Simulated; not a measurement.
**PtSe2/PtSe2 (commensurate twisted bilayer): band gap by G0W0 on PBE**

Wanted: the gap of PtSe2/PtSe2 (commensurate twisted bilayer) with a many-body correction, and the time that it takes.

Calculated with an electronic-structure code; PBE, then G0W0 on it, plane waves, PAW.

Report form: the programs' logs are mostly left out.

## (1) Set-up

The cell holds 42 atoms: 14 Pt and 28 Se. Cell: a = 9.895 Å, b = 9.895 Å, c = 44.500 Å, α = 90.0°, β = 90.0°, γ = 120.0°. It derives from Pt1Se2. Regions: layer 1 (PtSe2), 21 atoms (7 Pt and 14 Se); layer 2 (PtSe2), 21 atoms (7 Pt and 14 Se). Vacuum lies along c.

The start is a generated structure, not a measured one. At the settings of the band run the largest force is still 0.10 eV/Å. Spin-orbit coupling is left out unless a step names it. The Coulomb interaction is cut off across the vacuum.

## (2) Relaxing the structure

The structure is relaxed first.

This step: DFT, PBE-D3(BJ), plane waves, PAW; PAW set soft_1.

The input, input.yaml:

```yaml
crystal:
  lattice:
    - [9.8951099034, 0.0, 0.0]
    - [-4.9475549517, 8.5694165496, 0.0]
    - [0.0, 0.0, 44.5]
  atoms:
    - { symbol: Pt, position: [0.380952381, 0.4761904762, 0.4323595506] }
    - { symbol: Pt, position: [0.5238095238, 0.9047619048, 0.4323595506] }
    - { symbol: Pt, position: [0.6666666667, 0.3333333333, 0.4323595506] }
    - { symbol: Pt, position: [0.8095238095, 0.7619047619, 0.4323595506] }
    - { symbol: Pt, position: [0.9523809524, 0.1904761905, 0.4323595506] }
    - { symbol: Pt, position: [0.0952380952, 0.619047619, 0.4323595506] }
    - { symbol: Pt, position: [0.2380952381, 0.0476190476, 0.4323595506] }
    - { symbol: Se, position: [0.5714285714, 0.7142857143, 0.4617977528] }
[... 30 atom lines left out ...]
    - { symbol: Se, position: [0.4761904762, 0.380952381, 0.5382022472] }
    - { symbol: Se, position: [0.7619047619, 0.8095238095, 0.5382022472] }
    - { symbol: Se, position: [0.0476190476, 0.2380952381, 0.5382022472] }
    - { symbol: Se, position: [0.3333333333, 0.6666666667, 0.5382022472] }
  periodic: [true, true, false]
kpoints:
  mp_grid: { grid: [3, 3, 1] }
hamiltonian:
  xc: pbe
  dispersion: d3bj
  pseudopotentials: { kind: paw, paw: { folder: soft_1 } }
scf:
  occupations: { method: fermi_dirac, width: 0.02 }
relax:
  f_tol: 0.02
  max_steps: 100
```

Run with:

```sh
$ dft run input.yaml --threads 32 --pin off --max-ram 82944MiB --backend cuda --events-out ev --progress --plain --runs-dir out --devices 1 --max-vram 78GiB
```

Run time: 7 s. Hardware: 1 × NVIDIA GB200 (shared by 2 runs) with 32 threads of Arm Neoverse V2, shared host; peak memory 2 GiB.

Relaxation path:

```
step  energy less that of the first step (eV)  largest force component (eV/Å)
   1                                   0.0000                          0.0787
   2                                  -0.1674                          0.1497
   3                                  -0.1684                          0.1423
   4                                  -0.1782                          0.0038
   5                                  -0.1782                          0.0039
```

Forces are held to the 6 operations that the run works with; a distortion that breaks them can't arise in this run.

The atoms that moved most (Å):

```
atom      dx      dy      dz  length
Se34   0.000   0.000  -0.234   0.234
Se20   0.000   0.000   0.234   0.234
 Pt2   0.004   0.003   0.216   0.216
 Pt6  -0.004   0.003   0.216   0.216
 Pt1   0.000  -0.005   0.216   0.216
Pt26   0.004  -0.003  -0.216   0.216
Pt22  -0.004  -0.003  -0.216   0.216
Pt27   0.000   0.005  -0.216   0.216
```

## (3) The PBE band structure

Levels along a band path and on the mesh show where this functional puts the band edges.

This step: DFT, PBE, plane waves, PAW; PAW set soft_1.

The cell differs from the one that the last finished run ended in (c 44.500 → 39.700 Å).

The input, input.yaml:

```yaml
crystal:
  lattice:
    - [9.8951099034, 0.0, 0.0]
    - [-4.9475549517, 8.5694165496, 0.0]
    - [0.0, 0.0, 39.7]
  atoms:
    - { symbol: Pt, position: [0.380656822, 0.4755950478, 0.429612813] }
    - { symbol: Pt, position: [0.5244049522, 0.9050617742, 0.429612813] }
    - { symbol: Pt, position: [0.6666666667, 0.3333333333, 0.4288249824] }
    - { symbol: Pt, position: [0.8083103978, 0.7627422374, 0.4288508694] }
    - { symbol: Pt, position: [0.9544318397, 0.1916896022, 0.4288508694] }
    - { symbol: Pt, position: [0.0949382258, 0.619343178, 0.429612813] }
    - { symbol: Pt, position: [0.2372577626, 0.0455681603, 0.4288508694] }
    - { symbol: Se, position: [0.5711762349, 0.7141598695, 0.4624183261] }
[... 30 atom lines left out ...]
    - { symbol: Se, position: [0.478994049, 0.3855953965, 0.5386476595] }
    - { symbol: Se, position: [0.7621570985, 0.8096503013, 0.5375816739] }
    - { symbol: Se, position: [0.0474932029, 0.2378429015, 0.5375816739] }
    - { symbol: Se, position: [0.3333333333, 0.6666666667, 0.5380377818] }
  periodic: [true, true, false]
kpoints:
  mp_grid: { grid: [3, 3, 1] }
  band_path:
    path:
      - [0, 0, 0]
      - [0.5, 0, 0]
      - [0.3333333333333, 0.3333333333333, 0]
      - [0, 0, 0]
    npoints: 10
hamiltonian:
  xc: pbe
  pseudopotentials: { kind: paw, paw: { folder: soft_1 } }
scf:
  occupations: { method: fermi_dirac, width: 0.02 }
  n_extra_bands: 18
output:
  eigenvalues: true
  forces: true
  stress: true
```

Wall time 13 s (1 × NVIDIA GB200 (shared by 2 runs) with 32 threads); peak memory 2.3 GiB.

This step gave:

```
filled bands                    : 350
gap                             : 0.6091 eV
valence top at                  : k = (0.350, 0.000, 0.000)
conduction bottom at            : k = (0.383, 0.233, 0.000)
least direct gap                : 0.6973 eV
cell height                     : 39.70 Å
thickness between outer atoms   : 8.262 Å
ionisation potential (top face) : 5.087 eV
electron affinity (top face)    : 4.478 eV
```

Over mesh and path the gap is 0.609 eV, in a supercell, where edges may be folded.

The electronic bands at the labelled points (eV, zero at the top of the highest nominally filled band):

```csv
point,band 347,band 348,band 349,band 350,band 351,band 352,band 353,band 354
Γ,-0.69,-0.65,-0.65,-0.37,0.87,0.88,0.88,0.91
halfway,-0.68,-0.63,-0.44,-0.07,0.76,0.82,0.85,0.87
M,-0.76,-0.72,-0.14,-0.05,0.83,0.86,0.91,0.91
halfway,-0.78,-0.54,-0.19,-0.12,0.64,0.81,0.81,1.00
K,-0.83,-0.31,-0.31,-0.23,0.64,0.66,0.66,1.08
halfway,-0.67,-0.56,-0.45,-0.04,0.77,0.79,0.89,0.89
Γ,-0.69,-0.65,-0.65,-0.37,0.87,0.88,0.88,0.91
```

## (4) One-shot GW

G0W0 replaces the xc potential by a self-energy built once from the orbitals of the start. Levels are corrected in the window of bands that the input names, at points of the mesh.

This step: G0W0 on PBE, plane waves, PAW; PAW set soft_1.

Changes to input.yaml since step 3:

```diff
@@ -51,9 +51,2 @@
   mp_grid: { grid: [3, 3, 1] }
-  band_path:
-    path:
-      - [0, 0, 0]
-      - [0.5, 0, 0]
-      - [0.3333333333333, 0.3333333333333, 0]
-      - [0, 0, 0]
-    npoints: 10
 hamiltonian:
@@ -62,7 +55,9 @@
 scf:
-  occupations: { method: fermi_dirac, width: 0.02 }
-  n_extra_bands: 18
-output:
-  eigenvalues: true
-  forces: true
-  stress: true
+  occupations: { method: fixed }
+  convergence: { dr2_threshold: 1.0e-10 }
+gw:
+  n_empty_bands: 1933
+  ecut_chi: 52.0
+  qp_bands: [v4, c4]
+  qp_kpoints: band_edges
+  screening: { model: contour_deformation }
```

Run time: 2.8 min. Hardware: 1 × NVIDIA GB200 (shared by 2 runs) with 32 threads; peak memory 20 GiB; 5.6 min of CPU time.

This step gave:

```
bands summed                                    : 2283
plane waves in the screening matrix             : 2825
q-points in the mesh                            : 9
G0W0 gap over the corrected points              : 1.176 eV
k of the valence top                            : 0, 0.3333, 0
k of the conduction bottom                      : 0.3333, 0.3333, 0
starting gap on the mesh                        : 0.6479 eV
Z at the valence top                            : 0.7177
Z at the conduction bottom                      : 0.7266
least direct G0W0 gap over the corrected points : 1.282 eV
```

Over all 3 irreducible mesh points the G0W0 gap is 1.176 eV, in a supercell, where edges may be folded. The PBE gap of this run on the mesh is 0.648 eV. The two states that bound the G0W0 gap lie that far apart at the start, so the correction of the gap is 1.176 − 0.648 = +0.528 eV.

Labels follow the order of the start: v1 is the top filled band, c1 the lowest empty one; levels that stay degenerate share a row, the window can cut a multiplet, doubted levels are not marked in this list, bands outside the window were not corrected, and the list may be a part of the corrected levels. Levels before and after the correction, in eV, zero at the valence-band top of each column:

```
           conduction bottom  valence top
Kohn-Sham               0.65         0.00
     G0W0               1.18         0.00
```

```csv
,level,occupation,energy (eV)
Kohn-Sham,(0 0.333 0) v3,2,-0.655
Kohn-Sham,(0 0.333 0) v2,2,-0.340
Kohn-Sham,(0 0.333 0) v1,2,0.000
Kohn-Sham,(0 0.333 0) c1,0,0.743
Kohn-Sham,(0 0.333 0) c2,0,0.858
Kohn-Sham,(0 0.333 0) c3,0,0.867
Kohn-Sham,(0.333 0.333 0) v3-v2,2,-0.307
Kohn-Sham,(0.333 0.333 0) v1,2,-0.229
Kohn-Sham,(0.333 0.333 0) c1,0,0.648
Kohn-Sham,(0.333 0.333 0) c2-c3,0,0.669
G0W0,(0 0.333 0) v3,2,-0.710
G0W0,(0 0.333 0) v2,2,-0.354
G0W0,(0 0.333 0) v1,2,0.000
G0W0,(0 0.333 0) c1,0,1.282
G0W0,(0 0.333 0) c2,0,1.398
G0W0,(0 0.333 0) c3,0,1.413
G0W0,(0.333 0.333 0) v3-v2,2,-0.314
G0W0,(0.333 0.333 0) v1,2,-0.224
G0W0,(0.333 0.333 0) c1,0,1.176
G0W0,(0.333 0.333 0) c2-c3,0,1.200
```

The parts of the quasiparticle energy for the two states that bound the G0W0 gap, in eV on the run's own scale (QP = start + Σx + Σc − Vxc, with Σc at the quasiparticle energy):

```
             edge                      k  band   start       Σx      Σc      Vxc      Z      QP
      valence top  (0.000, 0.333, 0.000)   350  −5.093  −18.508   1.483  −17.115  0.718  −5.003
conduction bottom  (0.333, 0.333, 0.000)   351  −4.445  −16.403  −2.139  −19.159  0.727  −3.828
```

## (5) Spin-orbit coupling

This run has two-component orbitals with spin-orbit coupling.

This step: DFT, PBE with spin-orbit coupling, plane waves, PAW; PAW set soft_1.

Changes to input.yaml since step 4:

```diff
@@ -51,13 +51,23 @@
   mp_grid: { grid: [3, 3, 1] }
+  band_path:
+    path:
+      - [0.0, 0.0, 0.0]
+      - [0.5, 0.0, 0.0]
+      - [0.3333333333, 0.3333333333, 0.0]
+      - [0.35, 0.0, 0.0]
+      - [0.3833333333, 0.2333333333, 0.0]
+      - [0.2333333333, 0.2333333333, 0.0]
+    npoints: 1
 hamiltonian:
   xc: pbe
-  pseudopotentials: { kind: paw, paw: { folder: soft_1 } }
+  pseudopotentials: { kind: paw_fr, paw: { folder: soft_1 } }
 scf:
-  occupations: { method: fixed }
-  convergence: { dr2_threshold: 1.0e-10 }
-gw:
-  n_empty_bands: 1933
-  ecut_chi: 52.0
-  qp_bands: [v4, c4]
-  qp_kpoints: band_edges
-  screening: { model: contour_deformation }
+  occupations: { method: fermi_dirac, width: 0.02 }
+  n_extra_bands: 36
+magnetization:
+  noncollinear: true
+  spin_orbit: true
+output:
+  eigenvalues: true
+  forces: true
+  stress: true
```

The job ended after 23 s (1 × NVIDIA GB200 (shared by 2 runs) with 32 threads; peak memory 12 GiB; 71 s of CPU time).

Numbers from this step:

| Item | Value |
| --- | --- |
| gap | 0.5707 eV |
| valence top at | k = (0.350, 0.000, 0.000) |
| conduction bottom at | k = (0.383, 0.233, 0.000) |
| least direct gap | 0.6703 eV |
| cell height | 39.70 Å |
| thickness between outer atoms | 8.262 Å |
| ionisation potential (top face) | 5.028 eV |
| electron affinity (top face) | 4.457 eV |

Over mesh and listed points the gap is 0.571 eV, in a supercell, where edges may be folded. PBE+SOC against PBE: 0.571 − 0.609 = −0.038 eV, with the same mesh, set of files (read in its fully relativistic form for the spin-orbit run) and cutoff, and both edges at the same k points. The spin-orbit run sees mesh and listed points alone, so its gap is an upper bound: the coupling can move an edge off these points, the more so as this crystal has no centre of inversion, and the change over the zone, its sign included where it is small, is not known.

## (6) The runs together

Each gap is the least one over the points named; times are wall times on shared hosts, not benchmarks. A G0W0 time includes the run's own self-consistent start. Runs with listed points see these and the mesh alone, so an edge that moves elsewhere is missed.

```
   level   mesh       files, cutoff  bands summed, screening                         points  gap (eV)            valence top      conduction bottom  least direct gap (eV)     time
     PBE  3×3×1  soft_1 PAW, 420 eV                        -                  mesh and path     0.609  (0.350, 0.000, 0.000)  (0.383, 0.233, 0.000)                  0.697     13 s
 PBE+SOC  3×3×1  soft_1 PAW, 420 eV                        -         mesh and listed points     0.571  (0.350, 0.000, 0.000)  (0.383, 0.233, 0.000)                  0.670     23 s
G0W0@PBE  3×3×1  soft_1 PAW, 420 eV              2283, 52 eV  all 3 irreducible mesh points     1.176  (0.000, 0.333, 0.000)  (0.333, 0.333, 0.000)                  1.282  2.8 min
```

## (7) Outcome

| Item | Value |
| --- | --- |
| PBE gap over mesh and path | 0.609 eV, in a supercell, where edges may be folded |
| G0W0@PBE gap over all 3 irreducible mesh points | 1.176 eV, in a supercell, where edges may be folded |
| PBE+SOC gap over mesh and listed points | 0.571 eV |
| GW settings | 3×3×1 mesh, 1933 empty bands, screening to 52 eV, PAW set soft_1 files |
| known limits | finite bands, screening cutoff and k mesh; no spin-orbit coupling in G0W0; no spin polarisation |

Over all 3 irreducible mesh points the G0W0 gap is 1.176 eV, in a supercell, where edges may be folded. The PBE gap of this run on the mesh is 0.648 eV. The two states that bound the G0W0 gap lie that far apart at the start, so the correction of the gap is 1.176 − 0.648 = +0.528 eV. The valence state moves by −5.003 − (−5.093) = +0.090 eV and the conduction state by −3.828 − (−4.445) = +0.617 eV, on the run's own scale; how far single levels stand from their limit in bands is not shown. No level off the mesh was corrected, so the G0W0 gap over the whole zone is not known from these runs. No second run with other bands and screening cutoff is shown, so the distance to the basis limit is not known. PBE+SOC against PBE: 0.571 − 0.609 = −0.038 eV, with the same mesh, set of files (read in its fully relativistic form for the spin-orbit run) and cutoff, and both edges at the same k points. The spin-orbit run sees mesh and listed points alone, so its gap is an upper bound: the coupling can move an edge off these points, the more so as this crystal has no centre of inversion, and the change over the zone, its sign included where it is small, is not known. What spin-orbit coupling does to the G0W0 levels was not computed, so no sum with the G0W0 gap is formed. The G0W0 runs are scalar-relativistic. The runs have no spin polarisation, and the cell holds Pt; whether a magnetic state lies lower is not shown here. Where d states form a band edge, one-shot GW is known to depend on its start; the orbital character of the edges was not analysed here. No pair of G0W0 runs that differ in the mesh alone is shown (3×3×1 is a supercell whose nearest images lie 30 Å apart), so the error from the mesh is not known here. G0W0 is shown with one set of atomic data (soft_1 PAW), so the error from the files is not known here.

[Paths, hosts, dates, memory and timing lines, banners, echoed tables and standing remarks are left out of the program output.]

[Logs are printed without paths, hosts, clocks, repeated set-up lines and the standing remarks that a program may print on its own settings, such as how far it seeks lower states.]

[Runs of the session that timed out or met a known fault of the program may be left out.]

[Cells called generated may have been cut or substituted from an entry of the Crystallography Open Database or the Materials Project.]

[Hosts, paths, dates, database ids (printed as entryN), source tags and the programs' standing remarks are cut or masked in the printed files.]
